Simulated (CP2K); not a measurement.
# Core excitations of formamide dimer, part 3 of 3

Where do the core excitations of formamide dimer lie (N K and O K edges), and which settings decide that?

CP2K 2026.2; core excitations of formamide dimer by linear-response TDDFT with core-valence separation.

So far. Step 7 (Another functional, N K edge): Against PBEh(45%) in aug-cc-pVDZ, the leading lines move by -7.25 eV (N1, to 390.01) and -7.25 eV (N4, to 390.01); the strength of N1's goes from 0.0244 to 0.0184. The next line of N1 over the strength cut lies 0.88 eV higher, against 1.11. Step 8 (Another basis, N K edge): Against PBEh(45%) in aug-cc-pVDZ, the leading lines move by +0.19 eV (N1, to 397.45) and +0.19 eV (N4, to 397.45). The next line of N1 over the strength cut lies 1.76 eV higher, against 1.11.

**9. Another functional, O K edge**

Level of this step: core excitations by linear-response TDDFT with core-valence separation, all-electron GAPW, PBEh(60%) (CP2K).

Changed: functional from PBEh(45%) to PBEh(60%).

Input file run.inp:

```
&GLOBAL
  PROJECT mol
  RUN_TYPE ENERGY
  PRINT_LEVEL LOW
  PREFERRED_DIAG_LIBRARY SCALAPACK
&END GLOBAL
&FORCE_EVAL
  &DFT
    BASIS_SET_FILE_NAME EMSL_BASIS_SETS
    POTENTIAL_FILE_NAME POTENTIAL
    AUTO_BASIS RI_XAS MEDIUM
    CHARGE 0
    &MGRID
      CUTOFF 300
      REL_CUTOFF 50
      NGRIDS 5
    &END MGRID
    &QS
      METHOD GAPW
    &END QS
    &POISSON
      PERIODIC NONE
      PSOLVER WAVELET
    &END POISSON
    &SCF
      SCF_GUESS ATOMIC
      EPS_SCF 1.0E-07
      MAX_SCF 60
    &END SCF
    &XC
      &XC_FUNCTIONAL
        &HYB_GGA_XC_PBEH
          _BETA 0.60
        &END HYB_GGA_XC_PBEH
      &END XC_FUNCTIONAL
      &HF
        FRACTION 0.6
        &MEMORY
          MAX_MEMORY 4800
        &END MEMORY
      &END HF
    &END XC
    &XAS_TDP
      &DONOR_STATES
        DEFINE_EXCITED BY_INDEX
        ATOM_LIST 3 6
        STATE_TYPES 1s 1s
        N_SEARCH 6
        LOCALIZE
      &END DONOR_STATES
      TAMM_DANCOFF T
      N_EXCITED 24
      GRID O 150 200
      &KERNEL
        RI_REGION 3
        &XC_FUNCTIONAL
          &HYB_GGA_XC_PBEH
            _BETA 0.60
          &END HYB_GGA_XC_PBEH
        &END XC_FUNCTIONAL
        &EXACT_EXCHANGE
          FRACTION 0.6
        &END EXACT_EXCHANGE
      &END KERNEL
    &END XAS_TDP
    &LOCALIZE
    &END LOCALIZE
  &END DFT
  &SUBSYS
    &CELL
      ABC 14 14 14
      PERIODIC NONE
    &END CELL
    &TOPOLOGY
      &CENTER_COORDINATES
      &END CENTER_COORDINATES
    &END TOPOLOGY
    &COORD
      N     1.558015    0.366084   -0.839879
      C     1.642142   -0.954032   -0.591267
      O     0.760134   -1.645123   -0.047356
      N    -1.558015   -0.366084    0.839879
      C    -1.642142    0.954032    0.591267
      O    -0.760134    1.645123    0.047356
      H     2.343195    0.840194   -1.270232
      H     0.716896    0.906943   -0.542104
      H     2.594295   -1.417884   -0.923227
      H    -2.343195   -0.840194    1.270232
      H    -0.716896   -0.906943    0.542104
      H    -2.594295    1.417884    0.923227
    &END COORD
    &KIND N
      BASIS_SET aug-cc-pVDZ
      POTENTIAL ALL
    &END KIND
    &KIND C
      BASIS_SET aug-cc-pVDZ
      POTENTIAL ALL
    &END KIND
    &KIND O
      BASIS_SET aug-cc-pVDZ
      POTENTIAL ALL
    &END KIND
    &KIND H
      BASIS_SET aug-cc-pVDZ
      POTENTIAL ALL
    &END KIND
  &END SUBSYS
&END FORCE_EVAL
```

The run is started by

```
$ OMP_NUM_THREADS=2 cp2k.psmp -i run.inp -o run.out
```

Numbers of over 12 decimals in the logs are rounded to 6 here.

The program printed:

```text
 [... SCF ...]
 Total energy:                                              -339.506960
 [...]
  # Start of calculations for donor state of type 1s for atom   3 of kind O
    The following localized MO(s) have been associated with the donor state(s)
    based on the overlap with the components of a minimal STO basis:
                                             Spin   MO index     overlap(sum)
                                                1          1          0.99674
[...]
Mulliken population analysis retricted to the associated MO(s) yields:
                                                  Spin  MO index     charge
                                                     1         2      0.997
    Calculations done:
    First singlet XAS excitation energy (eV):                533.668271
  !===========================================================================!
  !     End of TDDFPT driven X-rays absorption spectroscopy calculations      !
  !===========================================================================!
 ENERGY| Total FORCE_EVAL ( QS ) energy [hartree]           -339.506960
```

It took 92 s on 2 threads of Arm Neoverse V1, shared host; peak memory 2.2 GiB; 2.6 min of CPU time.

Against PBEh(45%) in aug-cc-pVDZ, the leading lines move by +5.89 eV (O3, to 533.67) and +5.89 eV (O6, to 533.67); the strength of O3's goes from 0.0335 to 0.0384. The next line of O3 over the strength cut lies 5.10 eV higher, against 3.99.

**10. Another basis, O K edge**

Changed: basis from aug-cc-pVDZ to 6-31G*. The orbitals of the earlier run with this functional and basis are copied in, so most of the SCF is skipped.

Input file run.inp:

```
&GLOBAL
  PROJECT mol
  RUN_TYPE ENERGY
  PRINT_LEVEL LOW
  PREFERRED_DIAG_LIBRARY SCALAPACK
&END GLOBAL
&FORCE_EVAL
  &DFT
    BASIS_SET_FILE_NAME EMSL_BASIS_SETS
    POTENTIAL_FILE_NAME POTENTIAL
    AUTO_BASIS RI_XAS MEDIUM
    CHARGE 0
    &MGRID
      CUTOFF 300
      REL_CUTOFF 50
      NGRIDS 5
    &END MGRID
    &QS
      METHOD GAPW
    &END QS
    &POISSON
      PERIODIC NONE
      PSOLVER WAVELET
    &END POISSON
    &SCF
      SCF_GUESS RESTART
      EPS_SCF 1.0E-07
      MAX_SCF 60
    &END SCF
    &XC
      &XC_FUNCTIONAL
        &HYB_GGA_XC_PBEH
          _BETA 0.45
        &END HYB_GGA_XC_PBEH
      &END XC_FUNCTIONAL
      &HF
        FRACTION 0.45
        &MEMORY
          MAX_MEMORY 4800
        &END MEMORY
      &END HF
    &END XC
    &XAS_TDP
      &DONOR_STATES
        DEFINE_EXCITED BY_INDEX
        ATOM_LIST 3 6
        STATE_TYPES 1s 1s
        N_SEARCH 6
        LOCALIZE
      &END DONOR_STATES
      TAMM_DANCOFF T
      N_EXCITED 24
      GRID O 150 200
      &KERNEL
        RI_REGION 3
        &XC_FUNCTIONAL
          &HYB_GGA_XC_PBEH
            _BETA 0.45
          &END HYB_GGA_XC_PBEH
        &END XC_FUNCTIONAL
        &EXACT_EXCHANGE
          FRACTION 0.45
        &END EXACT_EXCHANGE
      &END KERNEL
    &END XAS_TDP
    &LOCALIZE
    &END LOCALIZE
  &END DFT
  &SUBSYS
    &CELL
      ABC 14 14 14
      PERIODIC NONE
    &END CELL
    &TOPOLOGY
      &CENTER_COORDINATES
      &END CENTER_COORDINATES
    &END TOPOLOGY
    &COORD
      N     1.558015    0.366084   -0.839879
      C     1.642142   -0.954032   -0.591267
      O     0.760134   -1.645123   -0.047356
      N    -1.558015   -0.366084    0.839879
      C    -1.642142    0.954032    0.591267
      O    -0.760134    1.645123    0.047356
      H     2.343195    0.840194   -1.270232
      H     0.716896    0.906943   -0.542104
      H     2.594295   -1.417884   -0.923227
      H    -2.343195   -0.840194    1.270232
      H    -0.716896   -0.906943    0.542104
      H    -2.594295    1.417884    0.923227
    &END COORD
    &KIND N
      BASIS_SET 6-31G*
      POTENTIAL ALL
    &END KIND
    &KIND C
      BASIS_SET 6-31G*
      POTENTIAL ALL
    &END KIND
    &KIND O
      BASIS_SET 6-31G*
      POTENTIAL ALL
    &END KIND
    &KIND H
      BASIS_SET 6-31G*
      POTENTIAL ALL
    &END KIND
  &END SUBSYS
&END FORCE_EVAL
```

The program printed:

```text
 [... SCF ...]
 Total energy:                                              -339.426668
 [...]
  # Start of calculations for donor state of type 1s for atom   3 of kind O
    The following localized MO(s) have been associated with the donor state(s)
    based on the overlap with the components of a minimal STO basis:
                                             Spin   MO index     overlap(sum)
                                                1          2          0.99862
[...]
Mulliken population analysis retricted to the associated MO(s) yields:
                                                  Spin  MO index     charge
                                                     1         1      0.999
    Calculations done:
    First singlet XAS excitation energy (eV):                527.852329
  !===========================================================================!
  !     End of TDDFPT driven X-rays absorption spectroscopy calculations      !
  !===========================================================================!
 ENERGY| Total FORCE_EVAL ( QS ) energy [hartree]           -339.426668
```

The job ended after 12 s (2 threads; peak memory 1.4 GiB).

Against PBEh(45%) in aug-cc-pVDZ, the leading lines move by +0.07 eV (O3, to 527.85) and +0.07 eV (O6, to 527.85). The next line of O3 over the strength cut lies 5.25 eV higher, against 3.99.

| atom | energy (eV) | states | strength, one atom |
| --- | --- | --- | --- |
| O3 (bonded to C, takes 1 H bond) | 527.85 | 1 | 0.0338 |
|  | 533.10 | 1 | 0.0072 |
|  | 533.70 | 1 | 0.0033 |
|  | 534.21 | 1 | 0.0080 |
| O6 (bonded to C, takes 1 H bond) | 527.85 | 1 | 0.0338 |
|  | 533.10 | 1 | 0.0072 |
|  | 533.70 | 1 | 0.0033 |
|  | 534.21 | 1 | 0.0080 |

**11. The N K edge level by level**

| level | exact exchange (%) | N1 (eV) | N4 (eV) |
| --- | --- | --- | --- |
| PBE0 | 25 | 390.01 | 390.01 |
| PBEh(45%) | 45 | 397.26 | 397.26 |
| PBEh(45%) + GW2X | 45 | 402.62 | 402.62 |

Leading lines.

**12. The O K edge level by level**

| level | exact exchange (%) | O3 (eV) | O6 (eV) |
| --- | --- | --- | --- |
| PBEh(45%) | 45 | 527.78 | 527.78 |
| PBEh(60%) | 60 | 533.67 | 533.67 |
| PBEh(45%) + GW2X | 45 | 532.40 | 532.40 |

Leading lines.

**13. What came out**

```
N 1s ionisation energy, PBEh(45%) + GW2X  : N1 406.39 and N4 406.39 eV
O 1s ionisation energy, PBEh(45%) + GW2X  : O3 537.10 and O6 537.10 eV
N K edge, leading lines, PBEh(45%) + GW2X : N1 402.62 eV and N4 402.62 eV
O K edge, leading lines, PBEh(45%) + GW2X : O3 532.40 eV and O6 532.40 eV
```

In words: At the N K edge the leading line of N1 moves from 390.0 eV (PBE0) to 397.3 eV (PBEh(45%)); with GW2X it lies at 402.6 eV (PBEh(45%)). At PBEh(45%) + GW2X the leading lines run from N1 (bonded to C and 2 H, gives 1 H bond) to N4 (bonded to C and 2 H, gives 1 H bond) over 0.00 eV. At the O K edge the leading line of O3 moves from 527.8 eV (PBEh(45%)) to 533.7 eV (PBEh(60%)); with GW2X it lies at 532.4 eV (PBEh(45%)). At PBEh(45%) + GW2X the leading lines run from O3 (bonded to C, takes 1 H bond) to O6 (bonded to C, takes 1 H bond) over 0.00 eV. Lines are vertical, at one geometry, with no vibrational structure. GW2X ionisation energies and lines can be off by 1 to 2 eV either way, and a good line position may hide errors that cancel. These values hold no scalar relativity, about 0.2 eV for N 1s. Rydberg lines, and the discretised continuum above threshold, depend on the basis and the box. This is one low-energy arrangement of the cluster, relaxed without a dispersion correction; others exist.

[Banner, clock and machine lines of the logs are left out without a mark of their own.]

[Logs are printed without paths, hosts, clocks, repeated set-up lines and the standing remarks that a program may print on its own settings, such as how far it seeks lower states.]

[Hosts, paths, dates, database ids (printed as entryN), source tags and the programs' standing remarks are cut or masked in the printed files.]
